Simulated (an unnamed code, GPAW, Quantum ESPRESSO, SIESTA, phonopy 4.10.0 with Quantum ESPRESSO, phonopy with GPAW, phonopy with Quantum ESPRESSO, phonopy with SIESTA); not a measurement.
# CsNa (Pm-3m): zone-centre modes from displaced atoms

Wanted: relaxed cell and Γ modes of CsNa (Pm-3m), from more than one program.

Method: DFT LDA, plane waves, GBRV ultrasoft pseudopotentials (first level), in Quantum ESPRESSO 7.5.

The structure was built from a prototype and need not be the compound's stable phase.

## 1. Set-up

Symmetry: Pm-3m, No. 221, cubic system. The conventional cell has a = 4.494 Å, b = 4.494 Å, c = 4.494 Å, α = 90.00°, β = 90.00°, γ = 90.00°. Nearest to Cs lie 8 Na at 3.89 Å. Na has 8 Cs at 3.89 Å nearest. Farther neighbours are not listed.

## 2. A probe with smearing

A cheap run with smearing and empty bands tells whether the crystal has a gap, which sets the smearing width and the k meshes later on.

This step: DFT LDA, scalar-relativistic, plane waves, PAW; PAW set soft_1 (unnamed code).

input.yaml

```yaml
crystal:
  lattice:
    - [4.49449, 0.0, 0.0]
    - [0.0, 4.49449, 0.0]
    - [0.0, 0.0, 4.49449]
  atoms:
    - { symbol: Cs, position: [0.0, 0.0, 0.0] }
    - { symbol: Na, position: [0.5, 0.5, 0.5] }
kpoints:
  mp_grid: { grid: [4, 4, 4] }
hamiltonian:
  xc: lda
  pseudopotentials: { kind: paw, paw: { folder: soft_1 }, xc_functional: pbe }
scf:
  occupations: { method: gaussian, width: 0.1 }
output:
  forces: true
  stress: true
  eigenvalues: true
```

The run is started by

```sh
dft run input.yaml --threads 4 --pin off --max-ram 9216MiB --backend cpu --events-out ev --progress --plain --runs-dir out
```

Numbers of over 12 decimals in the logs are rounded to 6 here.

The program printed:

```text
Engine: dft, aarch64-unknown-linux-gnu
Pseudopotentials: kind: paw
Pseudopotential: Cs, paw, valence charge 9, recommended cutoff 420 eV (normal), soft_1/Cs.paw
Pseudopotential: Na, paw, valence charge 9, recommended cutoff 420 eV (normal), soft_1/Na.paw
Functional definition: SPW92
  exchange = slater_x
  correlation = pw_c
Crystal: 2 atoms, lattice volume = 90.791 Å³
Basis set: ecut = 420 eV, 1791 PW (Γ)
Bands: 13, of which v1, the nominal top of the filled ones, is band 9 counted from 1 (8 counted from 0)
Symmetry: 48 space group operations
Space group: Pm-3m (ITA 221), of the structure as read, at distance tolerance 4.5e-5 Å
k-points: 10 of 64
Non-local potential: Cs, projectors of the file, l = 0: 3, l = 1: 2, l = 2: 2, l = 3: 2
Non-local potential: Na, projectors of the file, l = 0: 3, l = 1: 2, l = 2: 1
PAW form: soft (Blöchl's): semilocal exchange-correlation on the pseudo side does not see the compensation charge
[...]
E_ewald      = -944.422480
  E_core_change = 0.411450  (= ΣΔE_core)
  E_smearing   = -0.004343  (= −TS)
  E_closure    = -0.000000  (closes the sum)
  Σ components = -6971.395926   (vs F -6971.395926, Δ=0.00e0)
--- Forces (eV/Å), atoms counted from 1 ---
  atom   1  Cs    -0.00000000    -0.00000000     0.00000000
  atom   2  Na     0.00000000     0.00000000     0.00000000
  max |Σ_I F_I| component: 8.18e-29 eV/Å
--- Stress (GPa, compression-positive) ---
        1.678721       0.000000       0.000000
       -0.000000       1.678721       0.000000
        0.000000       0.000000       1.678721
  P = ⅓ Tr σ = 1.6787 GPa (16.787 kbar)
--- Band table (eV; the first three rows and the last of 10) ---
  k-point 0: bands = [... 5 lower, -5.5070, -5.5070, -5.5070, 1.8094, 5.5975, 5.5975, 9.3980, 9.3980]
  k-point 1: bands = [... 5 lower, -5.7698, -5.4837, -5.4837, 2.4847, 5.5413, 5.9157, 7.9567, 7.9567]
  k-point 2: bands = [... 5 lower, -6.0080, -5.4600, -5.4600, 3.7807, 4.3057, 6.3881, 7.3239, 7.3239]
  k-point 9: bands = [... 5 lower, -5.8459, -5.8459, -5.8459, 4.7576, 4.7576, 4.7576, 6.8435, 9.2423]
[key lines of the parts left out:]
SCF converged after 6 iterations
Free energy (F): -6971.395926 eV
Fermi energy:    4.294442 eV
```

The job ended after 0.4 s (4 threads of Arm Neoverse V2, shared host; peak memory 0.3 GiB).

Numbers from this step:

- pressure: 1.679 GPa
- volume per atom: 45.40 Å³
- gap on the k-mesh: 0 eV

No gap opens on this mesh, so smearing is kept; the start stands at 1.7 GPa.

## 3. Relaxing the cell, Quantum ESPRESSO LDA

A level has its own equilibrium cell, which is sought here; levels that aren't relaxed below take the first one's cell. Plane waves with GBRV ultrasoft potentials: the basis doesn't move with the atoms and converges with the cutoff.

This step: DFT LDA, plane waves, GBRV ultrasoft pseudopotentials (Quantum ESPRESSO 7.5).

relax.py

```python
import os
import numpy as np
from ase.io import read, write
from ase.calculators.espresso import Espresso, EspressoProfile
from ase.constraints import FixSymmetry
from ase.optimize import BFGS
from ase.filters import FrechetCellFilter

def calculator(label):
    return Espresso(profile=EspressoProfile(command='mpirun -n 4 pw.x -nk 4', pseudo_dir=os.path.abspath('pseudo')), directory=label,
                    pseudopotentials={'Cs': 'Cs.upf', 'Na': 'Na.upf'}, kpts=(10, 10, 10),
                    input_data=dict(ecutwfc=61.0, ecutrho=366.0, occupations='smearing', smearing='fd', degauss=0.00735, conv_thr=1e-10,
                                    mixing_beta=0.7, electron_maxstep=200, tprnfor=True, tstress=True, disk_io='none'))

atoms = read('POSCAR')
atoms.set_constraint(FixSymmetry(atoms, symprec=1e-3))
atoms.calc = calculator('relax')
opt = BFGS(FrechetCellFilter(atoms), trajectory='relax.traj')
if not opt.run(fmax=0.002, steps=80):
    raise RuntimeError('relaxation not converged')
print('cell', atoms.cell.cellpar().round(4), 'volume per atom', round(atoms.get_volume() / len(atoms), 4))
```

POSCAR

```
Cs Na
 1.0000000000000000
     4.4944899999999999    0.0000000000000000    0.0000000000000000
     0.0000000000000000    4.4944899999999999    0.0000000000000000
     0.0000000000000000    0.0000000000000000    4.4944899999999999
 Cs  Na 
   1   1
Direct
  0.0000000000000000  0.0000000000000000  0.0000000000000000
  0.5000000000000000  0.5000000000000000  0.5000000000000000
```

The run is started by

```sh
python relax.py
```

The program printed:

```text
[clock times left out]
Step          Energy          fmax
BFGS:    0    -2151.747346        0.517542
BFGS:    1    -2151.758589        0.493053
BFGS:    2    -2151.878837        0.057273
BFGS:    3    -2151.881002        0.009007
BFGS:    4    -2151.881070        0.000273
cell [ 4.9164  4.9164  4.9164 90.     90.     90.    ] volume per atom 59.4189
```

Relaxation path:

```csv
step,energy less that of the first step (eV),volume (Å³)
1,0.0000,90.79
2,-0.0112,91.80
3,-0.1315,114.77
4,-0.1337,118.19
5,-0.1337,118.84
```

```csv
"conventional cell, symmetrised",before,after,change
a (Å),4.494,4.916,+9.4 %
b (Å),4.494,4.916,+9.4 %
c (Å),4.494,4.916,+9.4 %
volume (Å³/atom),45.40,59.42,+30.9 %
```

The relaxed structure:

```xyz
2
Lattice="4.9164 0.0000 0.0000 0.0000 4.9164 0.0000 0.0000 0.0000 4.9164" Properties=species:S:1:pos:R:3 pbc="T T T"
Cs    0.0000    0.0000    0.0000
Na    2.4582    2.4582    2.4582
```

Worked out from the results:

| Quantity | Value |
| --- | --- |
| volume per atom | 59.42 Å³ |

The cutoff is raised for this step, since the stress converges more slowly than the forces and a low one would shrink the cell.

## 4. Forces on displaced atoms, Quantum ESPRESSO LDA (own cell)

At the zone centre all cells move alike, so single atoms of the unit cell are moved, by 0.02 Å along the few directions that symmetry leaves unlike.

forces.py

```python
import os
import numpy as np
from ase.io import read, write
from ase.calculators.espresso import Espresso, EspressoProfile
from glob import glob

def calculator(label):
    return Espresso(profile=EspressoProfile(command='mpirun -n 4 pw.x -nk 4', pseudo_dir=os.path.abspath('pseudo')), directory=label,
                    pseudopotentials={'Cs': 'Cs.upf', 'Na': 'Na.upf'}, kpts=(10, 10, 10),
                    input_data=dict(ecutwfc=45.0, ecutrho=270.0, occupations='smearing', smearing='fd', degauss=0.00735, conv_thr=1e-10,
                                    mixing_beta=0.7, electron_maxstep=200, tprnfor=True, tstress=False, disk_io='none'))

forces = []
for name in sorted(glob('POSCAR-*')):
    atoms = read(name, format='vasp')
    atoms.calc = calculator(name.replace('POSCAR', 'disp'))
    forces.append(atoms.get_forces())
    print(name, 'energy', round(atoms.get_potential_energy(), 6), 'eV  largest force', round(float(abs(forces[-1]).max()), 5), 'eV/A', flush=True)
np.save('forces.npy', np.array(forces))
```

POSCAR

```
Cs Na
 1.0000000000000000
     4.9164494999999988    0.0000000000000000    0.0000000000000000
     0.0000000000000000    4.9164494999999988    0.0000000000000000
     0.0000000000000000    0.0000000000000000    4.9164494999999988
 Cs  Na 
   1   1
Direct
  0.0000000000000000  0.0000000000000000  0.0000000000000000
  0.5000000000000000  0.5000000000000000  0.5000000000000000
```

displace.py

```python
import phonopy
from phonopy.interface.calculator import read_crystal_structure, write_supercells_with_displacements

cell, info = read_crystal_structure('POSCAR', interface_mode='vasp')
ph = phonopy.Phonopy(cell, supercell_matrix=[1, 1, 1], primitive_matrix='P')
ph.generate_displacements(distance=0.02)
write_supercells_with_displacements('vasp', ph.supercell, ph.supercells_with_displacements)
ph.save('phonopy_disp.yaml')
print(len(ph.supercells_with_displacements), 'displaced supercells of', len(ph.supercell), 'atoms')
```

The run is started by

```sh
python displace.py
python forces.py
```

The program printed:

```text
POSCAR-001 energy -2151.87875 eV  largest force 0.01051 eV/A
POSCAR-002 energy -2151.878811 eV  largest force 0.01043 eV/A
```

The largest force component is 0.011 eV/Å. The forces are taken at 45 Ry, well under the cutoff of the relaxation, so they carry a larger basis error.

## 5. Force constants by phonopy, Quantum ESPRESSO LDA (own cell)

Forces over shifts give the constants, symmetry fills in the rest, and the drift of the forces is removed so that the acoustic modes vanish at Γ.

phonons.py

```python
import numpy as np
import phonopy

ph = phonopy.load('phonopy_disp.yaml', produce_fc=False, is_nac=False)
f = np.load('forces.npy')
ph.forces = f - f.mean(axis=1, keepdims=True)
ph.produce_force_constants()
ph.symmetrize_force_constants()
ph.run_qpoints([[0, 0, 0]])
print('THz', np.round(ph.qpoints.frequencies[0], 3))
ph.set_irreps([0, 0, 0], degeneracy_tolerance=0.05)
ph.show_irreps()
```

The run is started by

```sh
python phonons.py
```

The program printed:

```text
THz [0.    0.    0.    2.555 2.555 2.555]

-------------------------------
  Irreducible representations
-------------------------------
q-point: [0. 0. 0.]
Point group: m-3m
Point group at q-point: m-3m

Original rotation matrices:

     1         2         3         4         5         6
 --------  --------  --------  --------  --------  --------
  1  0  0  -1  0  0   0 -1  0   0  1  0  -1  0  0   1  0  0
  0  1  0   0 -1  0   1  0  0  -1  0  0   0 -1  0   0  1  0
  0  0  1   0  0 -1   0  0  1   0  0 -1   0  0  1   0  0 -1

     7         8         9        10        11        12
 --------  --------  --------  --------  --------  --------
  0  1  0   0 -1  0   1  0  0  -1  0  0   0 -1  0   0  1  0
 -1  0  0   1  0  0   0 -1  0   0  1  0  -1  0  0   1  0  0
  0  0  1   0  0 -1   0  0 -1   0  0  1   0  0 -1   0  0  1

    13        14        15        16        17        18
 --------  --------  --------  --------  --------  --------
 -1  0  0   1  0  0   0  1  0   0 -1  0   0  0  1   0  0 -1
  0  1  0   0 -1  0   1  0  0  -1  0  0   1  0  0  -1  0  0
  0  0 -1   0  0  1   0  0 -1   0  0  1   0  1  0   0 -1  0

    19        20        21        22        23        24
 --------  --------  --------  --------  --------  --------
  0  0  1   0  0 -1   0  0  1   0  0 -1   0  0  1   0  0 -1
  0 -1  0   0  1  0  -1  0  0   1  0  0   0  1  0   0 -1  0
  1  0  0  -1  0  0   0 -1  0   0  1  0  -1  0  0   1  0  0

    25        26        27        28        29        30
 --------  --------  --------  --------  --------  --------
  0  0 -1   0  0  1   0  0 -1   0  0  1   0  0 -1   0  0  1
  1  0  0  -1  0  0   0 -1  0   0  1  0  -1  0  0   1  0  0
  0 -1  0   0  1  0  -1  0  0   1  0  0   0  1  0   0 -1  0

    31        32        33        34        35        36
 --------  --------  --------  --------  --------  --------
  0  0 -1   0  0  1   0  1  0   0 -1  0   1  0  0  -1  0  0
[...]
37        38        39        40        41        42
 --------  --------  --------  --------  --------  --------
[...]
43        44        45        46        47        48
 --------  --------  --------  --------  --------  --------
[...]
Transformation matrix:

 1.000  0.000  0.000
 0.000  1.000  0.000
 0.000  0.000  1.000

Rotation matrices after transformation matrix:

     E         i        C4        S4       C4^2       sgh
 --------  --------  --------  --------  --------  --------
[...]
C4        S4       C4^2       sgh       C2        sgd
 --------  --------  --------  --------  --------  --------
[...]
C4^2       sgh       C2        sgd       C3        S6
 --------  --------  --------  --------  --------  --------
[...]
C2        sgd       C3        S6        C4        S4
 --------  --------  --------  --------  --------  --------
[...]
C3        S6        C2        sgd       C3        S6
 --------  --------  --------  --------  --------  --------
[...]
C4        S4        C3        S6        C4        S4
 --------  --------  --------  --------  --------  --------
[...]
0  1  0   0 -1  0   0  0  1   0  0 -1   0  0  1   0  0 -1
  1  0  0  -1  0  0   1  0  0  -1  0  0   0 -1  0   0  1  0

    C3        S6        C2        sgd       C3        S6
 --------  --------  --------  --------  --------  --------
  0 -1  0   0  1  0  -1  0  0   1  0  0   0 -1  0   0  1  0
  0  0  1   0  0 -1   0  0  1   0  0 -1   0  0 -1   0  0  1
 -1  0  0   1  0  0   0  1  0   0 -1  0   1  0  0  -1  0  0

    C2        sgd       C3        S6        C4        S4
 --------  --------  --------  --------  --------  --------
 -1  0  0   1  0  0   0  1  0   0 -1  0   1  0  0  -1  0  0
  0  0 -1   0  0  1   0  0 -1   0  0  1   0  0 -1   0  0  1
  0 -1  0   0  1  0  -1  0  0   1  0  0   0  1  0   0 -1  0

Character table:

  1 (  -0.000): T1u
    ( 3,   0.0) ( 3, 180.0) ( 1,   0.0) ( 1, 180.0) ( 1, 180.0) ( 1,   0.0)
    ( 1,   0.0) ( 1, 180.0) ( 1, 180.0) ( 1,   0.0) ( 1, 180.0) ( 1,   0.0)
    ( 1, 180.0) ( 1,   0.0) ( 1, 180.0) ( 1,   0.0) ( 0,   0.0) ( 0,   0.0)
    ( 1, 180.0) ( 1,   0.0) ( 0,   0.0) ( 0,   0.0) ( 1,   0.0) ( 1, 180.0)
    ( 0,   0.0) ( 0,   0.0) ( 1, 180.0) ( 1,   0.0) ( 0,   0.0) ( 0,   0.0)
    ( 1,   0.0) ( 1, 180.0) ( 0,   0.0) ( 0,   0.0) ( 1,   0.0) ( 1, 180.0)
    ( 0,   0.0) ( 0,   0.0) ( 1, 180.0) ( 1,   0.0) ( 0,   0.0) ( 0,   0.0)
    ( 1, 180.0) ( 1,   0.0) ( 0,   0.0) ( 0,   0.0) ( 1,   0.0) ( 1, 180.0)

  4 (   2.555): T1u
    ( 3,   0.0) ( 3, 180.0) ( 1,   0.0) ( 1, 180.0) ( 1, 180.0) ( 1,   0.0)
    ( 1,   0.0) ( 1, 180.0) ( 1, 180.0) ( 1,   0.0) ( 1, 180.0) ( 1,   0.0)
    ( 1, 180.0) ( 1,   0.0) ( 1, 180.0) ( 1,   0.0) ( 0,   0.0) ( 0,   0.0)
    ( 1, 180.0) ( 1,   0.0) ( 0,   0.0) ( 0,   0.0) ( 1,   0.0) ( 1, 180.0)
    ( 0,   0.0) ( 0,   0.0) ( 1, 180.0) ( 1,   0.0) ( 0,   0.0) ( 0,   0.0)
    ( 1,   0.0) ( 1, 180.0) ( 0,   0.0) ( 0,   0.0) ( 1,   0.0) ( 1, 180.0)
    ( 0,   0.0) ( 0,   0.0) ( 1, 180.0) ( 1,   0.0) ( 0,   0.0) ( 0,   0.0)
    ( 1, 180.0) ( 1,   0.0) ( 0,   0.0) ( 0,   0.0) ( 1,   0.0) ( 1, 180.0)
```

Numbers from this step:

- highest optical zone-centre mode (no LO-TO term): 85.23 cm⁻¹
- lowest optical zone-centre mode: 85.23 cm⁻¹

No LO-TO term; unit eigenvectors of the mass-weighted matrix. The modes at Γ (shares of kinetic energy by element, %):

| mode | frequency (cm⁻¹) | symmetry | Cs % | Na % |
| --- | --- | --- | --- | --- |
| 1 | 0.0 | T1u | 85 | 15 |
| 2 | 0.0 | T1u | 85 | 15 |
| 3 | 0.0 | T1u | 85 | 15 |
| 4 | 85.2 | T1u | 15 | 85 |
| 5 | 85.2 | T1u | 15 | 85 |
| 6 | 85.2 | T1u | 15 | 85 |

Displacements in mode 6 (85.2 cm⁻¹), the largest set to 1:
```
Cs1  0.00  0.00 -0.17
Na2  0.00  0.00  1.00
```

The lowest optical mode at Γ lies at 85 cm⁻¹.

## 6. The level's own cell, GPAW LDA

A level has its own equilibrium cell, which is sought here; levels that aren't relaxed below take the first one's cell. Plane waves don't move with the atoms and converge with the cutoff; the PAW setups add fixed atomic parts.

This step: DFT LDA, scalar-relativistic, plane waves, GPAW PAW setups (GPAW 26.7.0).

relax.py

```python
import os
import numpy as np
from ase.io import read, write
from gpaw import GPAW, PW, FermiDirac
from ase.constraints import FixSymmetry
from ase.optimize import BFGS
from ase.filters import FrechetCellFilter

def calculator(label):
    return GPAW(mode=PW(850), xc='LDA', kpts={'size': (8, 8, 8), 'gamma': True}, occupations=FermiDirac(0.1),
                convergence={'forces': 1e-4, 'density': 1e-7}, maxiter=200, txt=label + '.txt')

atoms = read('POSCAR')
atoms.set_constraint(FixSymmetry(atoms, symprec=1e-3))
atoms.calc = calculator('relax')
opt = BFGS(FrechetCellFilter(atoms), trajectory='relax.traj')
if not opt.run(fmax=0.002, steps=80):
    raise RuntimeError('relaxation not converged')
print('cell', atoms.cell.cellpar().round(4), 'volume per atom', round(atoms.get_volume() / len(atoms), 4))
```

POSCAR is that of step 4.

The run is started by

```sh
mpirun -n 4 gpaw python relax.py
```

The program printed:

```text
[clock times left out]
Step          Energy          fmax
BFGS:    0       -2.457785        0.009358
BFGS:    1       -2.457788        0.009030
BFGS:    2       -2.457860        0.000154
cell [ 4.9258  4.9258  4.9258 90.     90.     90.    ] volume per atom 59.7596
cell [ 4.9258  4.9258  4.9258 90.     90.     90.    ] volume per atom 59.7596
cell [ 4.9258  4.9258  4.9258 90.     90.     90.    ] volume per atom 59.7596
cell [ 4.9258  4.9258  4.9258 90.     90.     90.    ] volume per atom 59.7596
```

The steps of the relaxation:

| step | energy less that of the first step (eV) | volume (Å³) |
| --- | --- | --- |
| 1 | 0.0000 | 118.84 |
| 2 | 0.0000 | 118.86 |
| 3 | -0.0001 | 119.52 |

```
conventional cell, symmetrised  before  after  change
                         a (Å)   4.916  4.926  +0.2 %
                         b (Å)   4.916  4.926  +0.2 %
                         c (Å)   4.916  4.926  +0.2 %
              volume (Å³/atom)   59.42  59.76  +0.6 %
```

The relaxed structure:

```
Cs Na
1.0
     4.92583    0.00000    0.00000
     0.00000    4.92583    0.00000
     0.00000    0.00000    4.92583
Cs Na
1 1
Direct
  0.00000 0.00000 0.00000
  0.50000 0.50000 0.50000
```

Numbers from this step:

```yaml
volume_per_atom: 59.76 Å³
```

Its volume is 0.6 % above that of the first level. The cutoff is raised for this step, since the stress converges more slowly than the forces and a low one would shrink the cell.

## 7. Forces on displaced atoms, GPAW LDA (own cell)

forces.py

```python
import os
import numpy as np
from ase.io import read, write
from gpaw import GPAW, PW, FermiDirac
from glob import glob
from ase.parallel import parprint, world

def calculator(label):
    return GPAW(mode=PW(650), xc='LDA', kpts={'size': (8, 8, 8), 'gamma': True}, occupations=FermiDirac(0.1),
                convergence={'forces': 1e-4, 'density': 1e-7}, maxiter=200, txt=label + '.txt')

forces = []
for name in sorted(glob('POSCAR-*')):
    atoms = read(name, format='vasp')
    atoms.calc = calculator(name.replace('POSCAR', 'disp'))
    forces.append(atoms.get_forces())
    parprint(name, 'energy', round(atoms.get_potential_energy(), 6), 'eV  largest force', round(float(abs(forces[-1]).max()), 5), 'eV/A', flush=True)
if world.rank == 0:
    np.save('forces.npy', np.array(forces))
```

POSCAR

```
Cs Na
 1.0000000000000000
     4.9258278999999989    0.0000000000000000    0.0000000000000000
     0.0000000000000000    4.9258278999999989    0.0000000000000000
     0.0000000000000000    0.0000000000000000    4.9258278999999989
 Cs  Na 
   1   1
Direct
  0.0000000000000000  0.0000000000000000  0.0000000000000000
  0.5000000000000000  0.5000000000000000  0.5000000000000000
```

displace.py is that of step 4.

The run is started by

```sh
python displace.py
mpirun -n 4 gpaw python forces.py
```

The program printed:

```text
POSCAR-001 energy -2.43911 eV  largest force 0.0104 eV/A
POSCAR-002 energy -2.43911 eV  largest force 0.0104 eV/A
```

Hardware: 4 MPI ranks.

Worked out from the results:

```yaml
net_force_left_over_by_displaced_cell: 0, 0 eV/Å
```

The largest force component is 0.010 eV/Å. The forces are taken at 650 eV, well under the cutoff of the relaxation, so they carry a larger basis error.

(Continued in part 2 of 2.)

[Host names and launcher messages were left out of these logs when they were recorded.]

[Logs are printed without paths, hosts, clocks, repeated set-up lines and the standing remarks that a program may print on its own settings, such as how far it seeks lower states.]

[Hosts, paths, dates, database ids (printed as entryN), source tags and the programs' standing remarks are cut or masked in the printed files.]
